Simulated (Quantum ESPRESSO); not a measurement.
# Ga2S2, layer by layer, part 3 of 7

What does each added layer of Ga2S2 bring in screening, and what does it do to the gap?

Quantum ESPRESSO 7.5; plane-wave DFT, PBE, GBRV ultrasoft pseudopotentials.

So far. Step 2 (Variable-cell relaxation, 1 layer):  The last row is no step: it is a fresh SCF in the final cell with a new plane-wave basis, -0 meV from the row before. Step 3 (Ground state, 1 layer: no field): The run needed 14 iterations to bring the estimated error under 1e-09 Ry; the largest force on any atom, held or free, is 0.08 eV/Å.

**6. Ground state, 1 layer: field −0.1 V/Å**

The field is reversed. With a mirror plane this checks symmetry and convergence alone; for a polar sheet it tests linearity.

The input, n1.f2.in:

```
&control
  prefix = 'n1.f2'
  outdir = './out'
  pseudo_dir = './pseudo'
  calculation = 'scf'
  tprnfor = .true.
  tefield = .true.
  dipfield = .true.
/
&system
  ibrav = 0
  nat = 4
  ntyp = 2
  ecutwfc = 40
  ecutrho = 200
  occupations = 'smearing'
  smearing = 'fd'
  degauss = 0.004
  edir = 3
  emaxpos = 0.97
  eopreg = 0.04
  eamp = -0.00194469
  nbnd = 29
/
&electrons
  conv_thr = 1e-09
  mixing_beta = 0.4
  electron_maxstep = 120
  mixing_mode = 'plain'
  startingpot = 'file'
/
ATOMIC_SPECIES
  S   32.0600  s_pbe_v1.4.uspp.F.UPF
  Ga  69.7230  ga_pbe_v1.4.uspp.F.UPF
CELL_PARAMETERS angstrom
  3.58858134300000 0.00000000000000 0.00000000000000
  -1.79429067200000 3.10780260700000 0.00000000000000
  0.00000000000000 0.00000000000000 21.43875161000000
ATOMIC_POSITIONS crystal
  S   0.333333333300 0.666666666700 0.391748757900
  Ga  0.000000000000 0.000000000000 0.442827962000
  Ga  0.000000000000 0.000000000000 0.557172038000
  S   0.333333333300 0.666666666700 0.608251242100
K_POINTS automatic
  12 12 1 0 0 0
```

Run with:

```bash
$ cp -r out/n1.f0.save out/n1.f2.save
$ OMP_NUM_THREADS=1 mpirun -n 4 pw.x -nk 4 -in n1.f2.in > n1.f2.out
```

Output:

```text
[banner, memory and clock lines left out]
Program PWSCF v.7.5 starts
[citation notice left out]

[...]
bravais-lattice index     =            0
     lattice parameter (alat)  =       6.7814  a.u.
     unit-cell volume          =    1613.5124 (a.u.)^3
     number of atoms/cell      =            4
     number of atomic types    =            2
     number of electrons       =        50.00
     number of Kohn-Sham states=           29
     kinetic-energy cutoff     =      40.0000  Ry
     charge density cutoff     =     200.0000  Ry
     scf convergence threshold =      1.0E-09
     mixing beta               =       0.4000
     number of iterations used =            8  plain     mixing
     Exchange-correlation=  SLA  PW   PBX  PBC
                           (   1   4   3   4   0   0   0)

[...]
PseudoPot. # 1 for S  read from file:
     ./pseudo/s_pbe_v1.4.uspp.F.UPF
     Pseudo is Ultrasoft + core correction, Zval =  6.0
     Generated by new atomic code, or converted to UPF format
     Using radial grid of  907 points,  6 beta functions with:
                l(1) =   0
                l(2) =   0
                l(3) =   1
                l(4) =   1
                l(5) =   2
                l(6) =   2
     Q(r) pseudized with  8 coefficients,  rinner =    1.300   1.300   1.300
                                                       1.300   1.300

     PseudoPot. # 2 for Ga read from file:
     ./pseudo/ga_pbe_v1.4.uspp.F.UPF
     Pseudo is Ultrasoft + core correction, Zval = 19.0
     Generated by new atomic code, or converted to UPF format
     Using radial grid of  871 points,  6 beta functions with:
                l(1) =   0
                l(2) =   0
                l(3) =   1
                l(4) =   1
                l(5) =   2
                l(6) =   2
     Q(r) pseudized with  8 coefficients,  rinner =    1.250   1.250   1.250
                                                       1.250   1.250

     atomic species   valence    mass     pseudopotential
     S                 6.00    32.06000     S ( 1.00)
     Ga               19.00    69.72300     Ga( 1.00)

     No symmetry found

[...]
number of k points=    74  Fermi-Dirac smearing, width (Ry)=  0.0040
[...]
Dense  grid:    77103 G-vectors     FFT dimensions: (  32,  32, 192)

     Smooth grid:    55201 G-vectors     FFT dimensions: (  27,  27, 180)

     The initial density is read from file :
     ./out/n1.f2.save/charge-density

     negative rho (up, down):  3.798E-04 0.000E+00

     Adding external electric field

     Computed dipole along edir(3) :
        Dipole               -0.0001 Ry au,         -0.0002 Debye
        Dipole field         -0.0000 Ry au,

        E field amplitude [Ha a.u.]: -1.9447E-03
        Potential amp.       -0.1512 Ry
        Total length         38.8928 bohr

     Starting wfcs are   32 randomized atomic wfcs

     per-process dynamical memory:   111.4 Mb

     Self-consistent Calculation

     iteration #  1     ecut=    40.00 Ry     beta= 0.40
     Davidson diagonalization with overlap
     c_bands:  1 eigenvalues not converged
     c_bands:  1 eigenvalues not converged
     c_bands:  1 eigenvalues not converged
     c_bands:  1 eigenvalues not converged
     c_bands:  1 eigenvalues not converged
     c_bands:  1 eigenvalues not converged
     c_bands:  1 eigenvalues not converged
     ethr =  1.00E-05,  avg # of iterations = 17.3

     negative rho (up, down):  3.793E-04 0.000E+00

     Adding external electric field

     Computed dipole along edir(3) :
        Dipole               -0.2108 Ry au,         -0.5358 Debye
        Dipole field         -0.0016 Ry au,

        E field amplitude [Ha a.u.]: -1.9447E-03
        Potential amp.       -0.0236 Ry
        Total length         38.8928 bohr

     total energy              =    -879.06641741 Ry
     estimated scf accuracy    <       0.00725560 Ry

     iteration #  2     ecut=    40.00 Ry     beta= 0.40
[...]
c_bands:  1 eigenvalues not converged
     c_bands:  1 eigenvalues not converged
[...]
negative rho (up, down):  3.792E-04 0.000E+00

[...]
Dipole               -0.0711 Ry au,         -0.1808 Debye
[...]
E field amplitude [Ha a.u.]: -1.9447E-03
[...]
total energy              =    -879.06629356 Ry
     estimated scf accuracy    <       0.03610467 Ry

     iteration #  3     ecut=    40.00 Ry     beta= 0.40
[...]
c_bands:  1 eigenvalues not converged
     c_bands:  1 eigenvalues not converged
     c_bands:  1 eigenvalues not converged
[...]
negative rho (up, down):  3.793E-04 0.000E+00

[...]
Dipole               -0.0710 Ry au,         -0.1805 Debye
[...]
E field amplitude [Ha a.u.]: -1.9447E-03
[...]
total energy              =    -879.07007525 Ry
     estimated scf accuracy    <       0.00001356 Ry

     iteration #  4     ecut=    40.00 Ry     beta= 0.40
[...]
negative rho (up, down):  3.794E-04 0.000E+00

[...]
Dipole               -0.0729 Ry au,         -0.1854 Debye
[...]
E field amplitude [Ha a.u.]: -1.9447E-03
[...]
total energy              =    -879.07009606 Ry
     estimated scf accuracy    <       0.00000221 Ry

     iteration #  5     ecut=    40.00 Ry     beta= 0.40
[...]
negative rho (up, down):  3.795E-04 0.000E+00

[...]
Dipole               -0.0736 Ry au,         -0.1870 Debye
[...]
E field amplitude [Ha a.u.]: -1.9447E-03
[...]
total energy              =    -879.07009623 Ry
     estimated scf accuracy    <       0.00000023 Ry

     iteration #  6     ecut=    40.00 Ry     beta= 0.40
[...]
negative rho (up, down):  3.795E-04 0.000E+00

[...]
Dipole               -0.0737 Ry au,         -0.1873 Debye
[...]
E field amplitude [Ha a.u.]: -1.9447E-03
[...]
total energy              =    -879.07009629 Ry
     estimated scf accuracy    <       0.00000001 Ry

     iteration #  7     ecut=    40.00 Ry     beta= 0.40
[...]
negative rho (up, down):  3.795E-04 0.000E+00

[...]
Dipole               -0.0737 Ry au,         -0.1873 Debye
[...]
E field amplitude [Ha a.u.]: -1.9447E-03
[...]
total energy              =    -879.07009629 Ry
     estimated scf accuracy    <          5.9E-09 Ry

     iteration #  8     ecut=    40.00 Ry     beta= 0.40
[...]
negative rho (up, down):  3.795E-04 0.000E+00

[...]
Dipole               -0.0737 Ry au,         -0.1873 Debye
[...]
E field amplitude [Ha a.u.]: -1.9447E-03
[...]
total energy              =    -879.07009629 Ry
     estimated scf accuracy    <          1.6E-09 Ry

     iteration #  9     ecut=    40.00 Ry     beta= 0.40
[...]
negative rho (up, down):  3.795E-04 0.000E+00

[...]
Dipole               -0.0737 Ry au,         -0.1872 Debye
[...]
E field amplitude [Ha a.u.]: -1.9447E-03
[...]
End of self-consistent calculation

          k = 0.0000 0.0000 0.0000 (  6873 PWs)   bands (ev):

   -95.3459 -95.3459 -95.3231 -95.3231 -95.3030 -95.2771 -15.9600 -15.8210
   -15.8210 -15.7596 -15.7596 -15.7356 -15.7356 -15.6868 -15.5870 -15.5870
   -15.1119 -14.7925  -7.7820  -5.0737  -2.5783  -2.5783  -2.4744  -2.4744
    -1.8844   0.8475   1.9188   3.6434   3.6434

          k = 0.0000 0.0962 0.0000 (  6873 PWs)   bands (ev):

   -95.3459 -95.3459 -95.3231 -95.3231 -95.3030 -95.2771 -15.9652 -15.8443
   -15.8188 -15.8093 -15.7556 -15.7393 -15.7332 -15.6551 -15.5875 -15.5775
   -15.0122 -14.7113  -7.7296  -5.0655  -3.0858  -2.9565  -2.6902  -2.5745
    -1.8164   1.2442   2.2998   3.2988   3.7798

[...]
the Fermi energy is    -0.4741 ev

!    total energy              =    -879.07009629 Ry
     estimated scf accuracy    <          1.0E-10 Ry
     smearing contrib. (-TS)   =      -0.00000000 Ry
     internal energy E=F+TS    =    -879.07009629 Ry

     The total energy is F=E-TS. E is the sum of the following terms:
     one-electron contribution =   -3667.12079609 Ry
     hartree contribution      =    1835.29671867 Ry
     xc contribution           =    -113.99253804 Ry
     ewald contribution        =    1066.74676341 Ry
     electric field correction =      -0.00024423 Ry

     convergence has been achieved in   9 iterations

     negative rho (up, down):  3.795E-04 0.000E+00

     Forces acting on atoms (cartesian axes, Ry/au):

     atom    1 type  1   force =     0.00000011    0.00000015   -0.00246188
     atom    2 type  2   force =     0.00000017    0.00000069   -0.00252008
     atom    3 type  2   force =    -0.00000042   -0.00000098    0.00103839
     atom    4 type  1   force =     0.00000014    0.00000013    0.00394357

     Total force =     0.005389     Total SCF correction =     0.000062

[...]
```

The job ended after 95 s (4 MPI ranks of Arm Neoverse V1, shared host; peak memory 0.64 GiB; 6.4 min of CPU time).

Read from the output:

- Fermi energy: -0.4741 eV
- dipole along the normal: -0.03897 e·Å
- valence top, on the run's zero: -1.777 eV
- conduction bottom, on the run's zero: 0.7758 eV

**7. Electrostatic potential, 1 layer**

The input, n1.f1.pot.in:

```
&inputpp
  prefix = 'n1.f1'
  outdir = './out'
  filplot = 'n1.f1.pot.dat'
  plot_num = 11
/
```

Run with:

```bash
$ OMP_NUM_THREADS=1 mpirun -n 4 pp.x -in n1.f1.pot.in > n1.f1.pot.out
```

Elapsed: 1 s, on 4 MPI ranks; peak memory 0.1 GiB; 3.9 s of CPU time.

Numbers from this step:

* slope of the potential above: 0.1000 eV/Å
* upper vacuum line continued to the top atoms, over the valence top: 6.189 eV
* slope of the potential below: 0.09998 eV/Å
* lower vacuum line continued to the bottom atoms, over the valence top: 6.357 eV

The slope in the vacuum is 0.100 eV/Å for an applied 0.10 V/Å, as it should be.

[end of part 3 of 7]

[Logs are printed without paths, hosts, clocks, repeated set-up lines and the standing remarks that a program may print on its own settings, such as how far it seeks lower states.]

[Hosts, paths, dates, database ids (printed as entryN), source tags and the programs' standing remarks are cut or masked in the printed files.]

[Maps of the electrostatic potential energy from the unnamed code leave out the sawtooth potential of an applied field or a dipole correction, so their vacuum need not be flat; planar profiles and work functions include it.]
